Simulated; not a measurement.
# Te2Pt monolayer (2H) under uniaxial strain along a, the zigzag direction, with the width clamped

Aim: how do the optical modes of Te2Pt monolayer (2H) shift and split under this strain?

Program: an electronic-structure code. Level of theory: DFT PBE, scalar-relativistic, plane waves, PAW; PAW set soft_1. Results are calculated unless marked as measured.

This is a report of a sequence of runs, with most program output left out.

**1. Starting point**

The cell holds 3 atoms: 1 Pt and 2 Te. Cell: a = 3.880 Å, b = 3.880 Å, c = 31.000 Å, α = 90.0°, β = 90.0°, γ = 120.0°. Vacuum lies along c. The height across the vacuum is the one that the program set for its solve, not the one typed.

**2. A rough relaxation first**

A rough relaxation comes first, because large forces or stress need no tight tolerances yet. The program lengthens the typed cell of 20.0 Å along the normal to 31.0 Å, as its cut-off of the electrostatics needs, and moves no atom.

File input.yaml:

```yaml
crystal:
  lattice:
    - [3.88, 0.0, 0.0]
    - [-1.94, 3.36018, 0.0]
    - [0.0, 0.0, 20.0]
  atoms:
    - { symbol: Pt, position: [0.333333, 0.666667, 0.5] }
    - { symbol: Te, position: [0.666667, 0.333333, 0.59] }
    - { symbol: Te, position: [0.666667, 0.333333, 0.41] }
  periodic: [true, true, false]
kpoints:
  mp_grid: { grid: [6, 6, 1] }
hamiltonian:
  xc: pbe
  pseudopotentials: { kind: paw, paw: { folder: soft_1 } }
scf:
  occupations: { method: gaussian, width: 0.1 }
output:
  forces: true
  stress: true
  eigenvalues: true
relax:
  adjacent_minimum: "off"
  f_tol: 0.05
  max_steps: 80
  cell: { stress_2d_tol: 0.02 }
```

Run with:

```console
$ dft run input.yaml --threads 4 --pin off --max-ram 16384MiB --backend cpu --events-out ev --progress --plain --runs-dir out
```

It took 19 s on 4 threads of Arm Neoverse V1, shared host; peak memory 0.69 GiB.

Relaxation path:

```csv
step,energy less that of the first step (eV),largest force component (eV/Å),volume (Å³)
1,0.0000,1.7383,404.16
2,-0.4524,0.2312,398.33
3,-0.4570,0.1089,399.92
4,-0.4581,0.0007,400.63
5,-0.4582,0.0019,401.25
6,-0.4582,0.0001,401.69
7*,-0.4580,0.0000,401.69
```

Relaxation steps marked * repeat the geometry before them on a plane-wave basis chosen anew for their cell, so energy and pressure can jump there.

Forces are held to the 12 operations that the run works with; a distortion that breaks them can't arise in this run.

```csv
cell as run,before,after,change
a (Å),3.880,3.868,-0.3 %
b (Å),3.880,3.868,-0.3 %
```

The atoms that moved most (Å, along periodic axes as changes of fractional coordinates times the final cell, across vacuum about the mean position):

```csv
atom,dx,dy,dz,length
Te2,0.000,0.000,-0.226,0.226
Te3,0.000,0.000,0.226,0.226
```

Final coordinates:

```
Pt Te
1.0
     3.86811    0.00000    0.00000
    -1.93406    3.34988    0.00000
     0.00000    0.00000   31.00000
Pt Te
1 2
Direct
  0.33333 0.66667 0.32258
  0.66667 0.33333 0.37336
  0.66667 0.33333 0.27180
```

This step gave:

| Quantity | Value |
| --- | --- |
| gap on the k-mesh | 0 eV |
| area per atom | 4.319 Å² |

The relaxation ends with a largest force component of 1.2e-5 eV/Å.

**3. Relaxation**

The cell and atoms are relaxed, since residual forces and stress would shift the frequencies.

File input.yaml:

```yaml
crystal:
  lattice:
    - [3.8681101695, 0.0, 0.0]
    - [-1.9340550848, 3.3498816714, 0.0]
    - [0.0, 0.0, 31.0]
  atoms:
    - { symbol: Pt, position: [0.3333333333, 0.6666666667, 0.3225806452] }
    - { symbol: Te, position: [0.6666666667, 0.3333333333, 0.3733643504] }
    - { symbol: Te, position: [0.6666666667, 0.3333333333, 0.2717969399] }
  periodic: [true, true, false]
kpoints:
  mp_grid: { grid: [12, 12, 1] }
hamiltonian:
  xc: pbe
  pseudopotentials: { kind: paw, paw: { folder: soft_1 } }
scf:
  occupations: { method: gaussian, width: 0.1 }
output:
  forces: true
  stress: true
  eigenvalues: true
  write_density: true
  write_potential: true
  elf: true
  volumetric_format: npy
relax:
  adjacent_minimum: "off"
  f_tol: 0.005
  max_steps: 80
  cell: { stress_2d_tol: 0.02 }
```

Run time: 51 s. Hardware: 4 threads; peak memory 0.77 GiB; 3.3 min of CPU time.

The steps of the relaxation:

```csv
step,energy less that of the first step (eV),largest force component (eV/Å),volume (Å³)
1,0.0000,0.1149,401.69
2,0.0003,0.2482,407.04
3,-0.0044,0.0067,405.89
4,-0.0050,0.0213,408.49
5,-0.0051,0.0005,409.00
6*,-0.0054,0.0007,409.00
```

Relaxation steps marked * repeat the geometry before them on a plane-wave basis chosen anew for their cell, so energy and pressure can jump there. Relaxation step 2 was tried and not accepted.

Forces are held to the 12 operations that the run works with; a distortion that breaks them can't arise in this run.

```csv
cell as run,before,after,change
a (Å),3.868,3.903,+0.9 %
b (Å),3.868,3.903,+0.9 %
```

The atoms that moved most (Å, along periodic axes as changes of fractional coordinates times the final cell, across vacuum about the mean position):

```csv
atom,dx,dy,dz,length
Te3,0.000,0.000,0.028,0.028
Te2,0.000,0.000,-0.028,0.028
```

The relaxed structure:

```xyz
3
Lattice="3.9031 0.0000 0.0000 -1.9516 3.3802 0.0000 0.0000 0.0000 31.0000" Properties=species:S:1:pos:R:3
Pt    0.0000    2.2535   10.0000
Te    1.9516    1.1267   11.5468
Te    1.9516    1.1267    8.4532
```

This step gave:

```
area per atom : 4.398 Å²
```

Electrostatic potential energy in the ac plane at fractional y = 0.333, with atoms of Te within 0.2 Å of it. With pseudopotentials it is smooth inside the atoms' cores, unlike the true potential.

Ten even steps from '0' (-27 eV) to '9' (0 eV), each cell a mean:
```
99999999999999
99999999999999
99999999999999
99999999999999
99999999999999
99999999999999
99999999999999
99999999999999
99999999999999
99999999999999
99999999999999
99999999999999
99999999999999
99999999999999
89998742344236
88888742343236
87778875434467
89998610365004
99999988777789
99999999999999
99999999999999
99999999999999
99999999999999
99999999999999
```
Columns run along a (3.9 Å; values clipped at the 3rd and 97th percentile), rows up along c (31.0 Å). Atoms in or near the plane, at fractional coordinates: Te at (0.67, 0.37), Te at (0.67, 0.27).

ELF in the ac plane at fractional y = 0.333, with atoms of Te within 0.2 Å of it. It is the smooth field of the valence electrons, not physical close to the nuclei.

Values, 24 rows by 14 columns, each cell a mean:
```
0.00 0.00 0.00 0.00 0.00 0.00 0.00 0.00 0.00 0.00 0.00 0.00 0.00 0.00
0.00 0.00 0.00 0.00 0.00 0.00 0.00 0.00 0.00 0.00 0.00 0.00 0.00 0.00
0.00 0.00 0.00 0.00 0.00 0.00 0.00 0.00 0.00 0.00 0.00 0.00 0.00 0.00
0.00 0.00 0.00 0.00 0.00 0.00 0.00 0.00 0.00 0.00 0.00 0.00 0.00 0.00
0.00 0.00 0.00 0.00 0.00 0.00 0.00 0.00 0.00 0.00 0.00 0.00 0.00 0.00
0.00 0.00 0.00 0.00 0.00 0.00 0.00 0.00 0.00 0.00 0.00 0.00 0.00 0.00
0.00 0.00 0.00 0.00 0.00 0.00 0.00 0.00 0.00 0.00 0.00 0.00 0.00 0.00
0.00 0.00 0.00 0.00 0.00 0.00 0.00 0.00 0.00 0.00 0.00 0.00 0.00 0.00
0.00 0.00 0.00 0.00 0.00 0.00 0.00 0.00 0.00 0.00 0.00 0.00 0.00 0.00
0.00 0.00 0.00 0.00 0.00 0.00 0.00 0.00 0.00 0.00 0.00 0.00 0.00 0.00
0.00 0.00 0.00 0.00 0.00 0.00 0.00 0.00 0.00 0.00 0.00 0.00 0.00 0.00
0.00 0.00 0.00 0.00 0.00 0.00 0.00 0.00 0.00 0.00 0.00 0.00 0.00 0.00
0.01 0.00 0.00 0.00 0.01 0.02 0.03 0.04 0.05 0.06 0.06 0.05 0.03 0.02
0.15 0.05 0.02 0.03 0.10 0.27 0.41 0.53 0.59 0.61 0.60 0.56 0.46 0.33
0.48 0.23 0.10 0.16 0.39 0.60 0.61 0.50 0.39 0.34 0.36 0.46 0.58 0.62
0.40 0.31 0.27 0.29 0.37 0.45 0.44 0.35 0.26 0.22 0.24 0.31 0.42 0.46
0.32 0.31 0.31 0.31 0.32 0.35 0.37 0.36 0.34 0.32 0.33 0.35 0.37 0.36
0.51 0.30 0.17 0.23 0.43 0.57 0.52 0.34 0.18 0.12 0.14 0.28 0.46 0.56
0.28 0.10 0.04 0.06 0.21 0.45 0.61 0.69 0.70 0.71 0.71 0.70 0.65 0.53
0.03 0.01 0.01 0.01 0.02 0.05 0.09 0.15 0.18 0.19 0.19 0.16 0.11 0.07
0.00 0.00 0.00 0.00 0.00 0.00 0.00 0.00 0.00 0.01 0.00 0.00 0.00 0.00
0.00 0.00 0.00 0.00 0.00 0.00 0.00 0.00 0.00 0.00 0.00 0.00 0.00 0.00
0.00 0.00 0.00 0.00 0.00 0.00 0.00 0.00 0.00 0.00 0.00 0.00 0.00 0.00
0.00 0.00 0.00 0.00 0.00 0.00 0.00 0.00 0.00 0.00 0.00 0.00 0.00 0.00
```
Columns run along a (3.9 Å), rows up along c (31.0 Å). Atoms in or near the plane, at fractional coordinates: Te at (0.67, 0.37), Te at (0.67, 0.27).

Valence density in the ac plane at fractional y = 0.333, with atoms of Te within 0.2 Å of it. It is the smooth field of the valence electrons, not physical close to the nuclei.

Ten steps, logarithmic in the rise over the least value, from '_' (0 e/Å³) to '@' (10 e/Å³), each cell a mean:
```
____________________________
____________________________
____________________________
____________________________
____________________________
____________________________
____________________________
____________________________
____________________________
____________________________
____________________________
____________________________
____________________________
__________________....______
....__....::--**##%%%%**==::
::::::::::----++##%%%%**==--
::------::::----==++====--::
::......::--==##@@@@@@##++--
____________..::::::::::....
____________________________
____________________________
____________________________
____________________________
____________________________
```
Columns run along a (3.9 Å), rows up along c (31.0 Å). Atoms in or near the plane, at fractional coordinates: Te at (0.67, 0.37), Te at (0.67, 0.27).

**4. Tight relaxation**

Phonons need small forces and stress, so the relaxation is finished with tight tolerances on 12×12×1 k points.

input.yaml, the sections that differ from step 3:

```yaml
crystal:
  lattice:
    - [3.9031295498, 0.0, 0.0]
    - [-1.9515647749, 3.3802093444, 0.0]
    - [0.0, 0.0, 31.0]
  atoms:
    - { symbol: Pt, position: [0.3333333333, 0.6666666667, 0.3225806452] }
    - { symbol: Te, position: [0.6666666667, 0.3333333333, 0.3724764923] }
    - { symbol: Te, position: [0.6666666667, 0.3333333333, 0.272684798] }
  periodic: [true, true, false]
scf:
  occupations: { method: methfessel_paxton, width: 0.2 }
relax:
  adjacent_minimum: "off"
  f_tol: 0.001
  max_steps: 60
  cell: { stress_2d_tol: 0.002 }
# kpoints, hamiltonian, output: as in step 3
```

Run time: 41 s. Hardware: 4 threads; peak memory 0.78 GiB; 2.7 min of CPU time.

Little changed from the start: no atom moved by 0.005 Å and no cell edge by 0.1 %.

This step gave:

| Property | Result |
| --- | --- |
| area per atom | 4.399 Å² |

Valence density in the ac plane at fractional y = 0.333, with atoms of Te within 0.2 Å of it. It is the smooth field of the valence electrons, not physical close to the nuclei.

Values in e/Å³, 24 rows by 14 columns, each cell a mean:
```
 0  0  0  0  0  0  0  0  0  0  0  0  0  0
 0  0  0  0  0  0  0  0  0  0  0  0  0  0
 0  0  0  0  0  0  0  0  0  0  0  0  0  0
 0  0  0  0  0  0  0  0  0  0  0  0  0  0
 0  0  0  0  0  0  0  0  0  0  0  0  0  0
 0  0  0  0  0  0  0  0  0  0  0  0  0  0
 0  0  0  0  0  0  0  0  0  0  0  0  0  0
 0  0  0  0  0  0  0  0  0  0  0  0  0  0
 0  0  0  0  0  0  0  0  0  0  0  0  0  0
 0  0  0  0  0  0  0  0  0  0  0  0  0  0
 0  0  0  0  0  0  0  0  0  0  0  0  0  0
 0  0  0  0  0  0  0  0  0  0  0  0  0  0
 0  0  0  0  0  0  0  0  0  0  0  0  0  0
 0  0  0  0  0  0  0  0  0  0  0  0  0  0
 0  0  0  0  0  0  0  2  4  6  5  2  1  0
 0  0  0  0  0  0  0  1  4  5  5  2  1  0
 0  0  0  0  0  0  0  0  1  1  1  1  0  0
 0  0  0  0  0  0  1  3  7 10  9  4  1  0
 0  0  0  0  0  0  0  0  0  0  0  0  0  0
 0  0  0  0  0  0  0  0  0  0  0  0  0  0
 0  0  0  0  0  0  0  0  0  0  0  0  0  0
 0  0  0  0  0  0  0  0  0  0  0  0  0  0
 0  0  0  0  0  0  0  0  0  0  0  0  0  0
 0  0  0  0  0  0  0  0  0  0  0  0  0  0
```
Columns run along a (3.9 Å), rows up along c (31.0 Å). Atoms in or near the plane, at fractional coordinates: Te at (0.67, 0.37), Te at (0.67, 0.27).

ELF in the ac plane at fractional y = 0.333, with atoms of Te within 0.2 Å of it. It is the smooth field of the valence electrons, not physical close to the nuclei.

Values, 24 rows by 14 columns, each cell a mean:
```
0.00 0.00 0.00 0.00 0.00 0.00 0.00 0.00 0.00 0.00 0.00 0.00 0.00 0.00
0.00 0.00 0.00 0.00 0.00 0.00 0.00 0.00 0.00 0.00 0.00 0.00 0.00 0.00
0.00 0.00 0.00 0.00 0.00 0.00 0.00 0.00 0.00 0.00 0.00 0.00 0.00 0.00
0.00 0.00 0.00 0.00 0.00 0.00 0.00 0.00 0.00 0.00 0.00 0.00 0.00 0.00
0.00 0.00 0.00 0.00 0.00 0.00 0.00 0.00 0.00 0.00 0.00 0.00 0.00 0.00
0.00 0.00 0.00 0.00 0.00 0.00 0.00 0.00 0.00 0.00 0.00 0.00 0.00 0.00
0.00 0.00 0.00 0.00 0.00 0.00 0.00 0.00 0.00 0.00 0.00 0.00 0.00 0.00
0.00 0.00 0.00 0.00 0.00 0.00 0.00 0.00 0.00 0.00 0.00 0.00 0.00 0.00
0.00 0.00 0.00 0.00 0.00 0.00 0.00 0.00 0.00 0.00 0.00 0.00 0.00 0.00
0.00 0.00 0.00 0.00 0.00 0.00 0.00 0.00 0.00 0.00 0.00 0.00 0.00 0.00
0.00 0.00 0.00 0.00 0.00 0.00 0.00 0.00 0.00 0.00 0.00 0.00 0.00 0.00
0.00 0.00 0.00 0.00 0.00 0.00 0.00 0.00 0.00 0.00 0.00 0.00 0.00 0.00
0.01 0.00 0.00 0.00 0.01 0.01 0.03 0.04 0.05 0.06 0.06 0.05 0.03 0.02
0.15 0.05 0.02 0.03 0.10 0.26 0.41 0.53 0.58 0.61 0.60 0.55 0.46 0.33
0.48 0.23 0.10 0.16 0.39 0.60 0.61 0.50 0.39 0.34 0.36 0.46 0.58 0.62
0.40 0.31 0.27 0.29 0.37 0.45 0.44 0.35 0.26 0.22 0.24 0.31 0.42 0.46
0.32 0.31 0.31 0.31 0.32 0.35 0.37 0.36 0.34 0.32 0.33 0.35 0.37 0.36
0.51 0.30 0.17 0.23 0.44 0.57 0.52 0.34 0.18 0.12 0.14 0.28 0.46 0.56
0.28 0.10 0.04 0.06 0.21 0.45 0.61 0.69 0.70 0.71 0.71 0.70 0.64 0.53
0.03 0.01 0.01 0.01 0.02 0.05 0.09 0.14 0.18 0.19 0.19 0.16 0.11 0.07
0.00 0.00 0.00 0.00 0.00 0.00 0.00 0.00 0.00 0.01 0.00 0.00 0.00 0.00
0.00 0.00 0.00 0.00 0.00 0.00 0.00 0.00 0.00 0.00 0.00 0.00 0.00 0.00
0.00 0.00 0.00 0.00 0.00 0.00 0.00 0.00 0.00 0.00 0.00 0.00 0.00 0.00
0.00 0.00 0.00 0.00 0.00 0.00 0.00 0.00 0.00 0.00 0.00 0.00 0.00 0.00
```
Columns run along a (3.9 Å), rows up along c (31.0 Å). Atoms in or near the plane, at fractional coordinates: Te at (0.67, 0.37), Te at (0.67, 0.27).

Electrostatic potential energy in the ac plane at fractional y = 0.333, with atoms of Te within 0.2 Å of it. With pseudopotentials it is smooth inside the atoms' cores, unlike the true potential.

Ten even steps from '0' (-27 eV) to '9' (0 eV), each cell a mean:
```
99999999999999
99999999999999
99999999999999
99999999999999
99999999999999
99999999999999
99999999999999
99999999999999
99999999999999
99999999999999
99999999999999
99999999999999
99999999999999
99999999999999
89998742344236
88888742343236
87778875434467
89998610365004
99999988777789
99999999999999
99999999999999
99999999999999
99999999999999
99999999999999
```
Columns run along a (3.9 Å; values clipped at the 3rd and 97th percentile), rows up along c (31.0 Å). Atoms in or near the plane, at fractional coordinates: Te at (0.67, 0.37), Te at (0.67, 0.27).

The largest force component left is 0.19 meV/Å, within the tolerances set.

**5. Zone-centre response at rest**

Phonons follow from the second derivative of the energy, found here by linear response.

The modes at rest are the reference of the series.

input.yaml, the sections that differ from step 4:

```yaml
crystal:
  lattice:
    - [3.9035773718, 0.0, 0.0]
    - [-1.9517886859, 3.3805971697, 0.0]
    - [0.0, 0.0, 31.0]
  atoms:
    - { symbol: Pt, position: [0.3333333333, 0.6666666667, 0.3225806452] }
    - { symbol: Te, position: [0.6666666667, 0.3333333333, 0.3724538085] }
    - { symbol: Te, position: [0.6666666667, 0.3333333333, 0.2727074818] }
  periodic: [true, true, false]
output:
  eigenvalues: true
phonons:
  method: dfpt
# kpoints, hamiltonian, scf: as in step 4
# relax: removed
```

It took 2.7 min on 4 threads; peak memory 1.9 GiB; 10 min of CPU time.

This step gave:

```
sum-rule residual before enforcement                    : 1.57e-4 eV/Å²
point group                                             : -6m2
highest optical mode at the zone centre (no LO-TO term) : 155.7 cm⁻¹
lowest optical zone-centre mode                         : 88.6 cm⁻¹
```

Patterns of degenerate modes are one choice out of their space. Modes at Γ, with each element's share of the kinetic energy:

```csv
mode,frequency (cm⁻¹),symmetry,Pt %,Te %
1,0.0,acoustic,43,57
2,0.0,acoustic,43,57
3,0.0,acoustic,43,57
4,88.6,E'',0,100
5,88.6,E'',0,100
6,114.3,E',57,43
7,114.3,E',57,43
8,114.5,A2'',57,43
9,155.7,A1',0,100
```

Displacements in mode 5 (88.6 cm⁻¹), the largest set to 1:
```
Pt1  0.00  0.00  0.00
Te2 -1.00  0.36  0.00
Te3  1.00 -0.36  0.00
```

Displacements in mode 9 (155.7 cm⁻¹), the largest set to 1:
```
Pt1  0.00  0.00  0.00
Te2  0.00  0.00  1.00
Te3  0.00  0.00 -1.00
```

Before it was imposed, the acoustic sum rule was missed by 1.6e-4 eV/Å². Small misses are needed for a sound result but don't prove that mesh and cutoff are converged. The lowest optical mode is real, 88.6 cm⁻¹.

**6. A member of the series: uniaxial strain of +5 % along a, the zigzag direction, with the width clamped**

The cell takes a uniaxial strain of +5 % along a, the zigzag direction, with the width clamped. The cell is held, and the atoms relax in it.

input.yaml, the sections that differ from step 5:

```yaml
crystal:
  lattice:
    - [4.0987562404, 0.0, 0.0]
    - [-2.0493781202, 3.3805971697, 0.0]
    - [0.0, 0.0, 31.0]
  atoms:
    - { symbol: Pt, position: [0.3280357283, 0.6560714565, 0.3225806452] }
    - { symbol: Te, position: [0.6693154692, 0.3386309384, 0.3711096519] }
    - { symbol: Te, position: [0.6693154692, 0.3386309384, 0.2740516385] }
  periodic: [true, true, false]
output:
  forces: true
  stress: true
  eigenvalues: true
relax:
  adjacent_minimum: "off"
  f_tol: 0.001
  max_steps: 60
# kpoints, hamiltonian, scf: as in step 5
# phonons: removed
```

Elapsed: 67 s, on 4 threads; peak memory 0.98 GiB.

Relaxation path:

```csv
step,energy less that of the first step (eV),largest force component (eV/Å)
1,0.0000,0.1115
2,0.0017,0.1917
3,-0.0015,0.0228
4,-0.0015,0.0016
5,-0.0015,0.0000
```

Relaxation step 2 was tried and not accepted.

Forces are held to the 4 operations that the run works with; a distortion that breaks them can't arise in this run.

The atoms that moved most (Å):

```csv
atom,dx,dy,dz,length
Te3,0.000,0.004,0.011,0.012
Te2,0.000,0.004,-0.011,0.012
Pt1,0.000,-0.008,0.000,0.008
```

The relaxed structure:

```cif
data_structure
_symmetry_space_group_name_H-M 'P 1'
_symmetry_Int_Tables_number 1
_cell_length_a 4.0988
_cell_length_b 3.9533
_cell_length_c 31.0000
_cell_angle_alpha 90.000
_cell_angle_beta 90.000
_cell_angle_gamma 121.225
_cell_volume 429.54
loop_
_atom_site_label
_atom_site_type_symbol
_atom_site_fract_x
_atom_site_fract_y
_atom_site_fract_z
_atom_site_occupancy
Pt1 Pt 0.32679 0.65357 0.32258 1
Te2 Te 0.66994 0.33988 0.37076 1
Te3 Te 0.66994 0.33988 0.27440 1
```

This step gave:

```yaml
area_per_atom: 4.619 Å²
```

The largest force component left is 0.023 meV/Å.

**7. Modes of this member: uniaxial strain of +5 % along a, the zigzag direction, with the width clamped**

The zone-centre modes follow for uniaxial strain of +5 % along a, the zigzag direction, with the width clamped.

input.yaml, the sections that differ from step 6:

```yaml
crystal:
  lattice:
    - [4.0987562404, 0.0, 0.0]
    - [-2.0493781202, 3.3805971697, 0.0]
    - [0.0, 0.0, 31.0]
  atoms:
    - { symbol: Pt, position: [0.3267865217, 0.6535730434, 0.3225806452] }
    - { symbol: Te, position: [0.6699400725, 0.339880145, 0.3707638123] }
    - { symbol: Te, position: [0.6699400725, 0.339880145, 0.2743974781] }
  periodic: [true, true, false]
output:
  eigenvalues: true
phonons:
  method: dfpt
# kpoints, hamiltonian, scf: as in step 6
# relax: removed
```

Elapsed: 3.6 min, on 4 threads; peak memory 2.1 GiB.

Numbers from this step:

```yaml
sum_rule_residual_before_enforcement: 9.52e-5 eV/Å²
point_group: mm2
highest_optical_mode_at_the_zone_centre_no_lo_to_term: 152.5 cm⁻¹
lowest_optical_zone_centre_mode: 83.42 cm⁻¹
```

Patterns of degenerate modes are one choice out of their space. The modes at Γ (shares of kinetic energy by element, %):

```csv
mode,frequency (cm⁻¹),symmetry,Pt %,Te %
1,0.0,acoustic,43,57
2,0.0,acoustic,43,57
3,0.0,acoustic,43,57
4,83.4,B1,3,97
5,84.3,A2,0,100
6,106.8,B2,57,43
7,107.1,A1,57,43
8,109.4,B1,54,46
9,152.5,A1,0,100
```

Displacements in mode 4 (83.4 cm⁻¹), the largest set to 1:
```
Pt1  0.00  0.00  0.19
Te2  0.00 -1.00 -0.14
Te3  0.00  1.00 -0.14
```

Displacements in mode 7 (107.1 cm⁻¹), the largest set to 1:
```
Pt1  0.00  1.00  0.00
Te2  0.00 -0.76  0.06
Te3  0.00 -0.76 -0.06
```

The lowest optical mode is real, 83.4 cm⁻¹, and the highest lies at 152.5 cm⁻¹.

Between step 5 and this run (strain 5 %) the value for the highest optical mode at the zone centre (no LO-TO term) moves from 156 cm⁻¹ to 153 cm⁻¹ (-2 %).

(Continued in part 2 of 2.)

[Logs are printed without paths, hosts, clocks, repeated set-up lines and the standing remarks that a program may print on its own settings, such as how far it seeks lower states.]

[Hosts, paths, dates, database ids (printed as entryN), source tags and the programs' standing remarks are cut or masked in the printed files.]
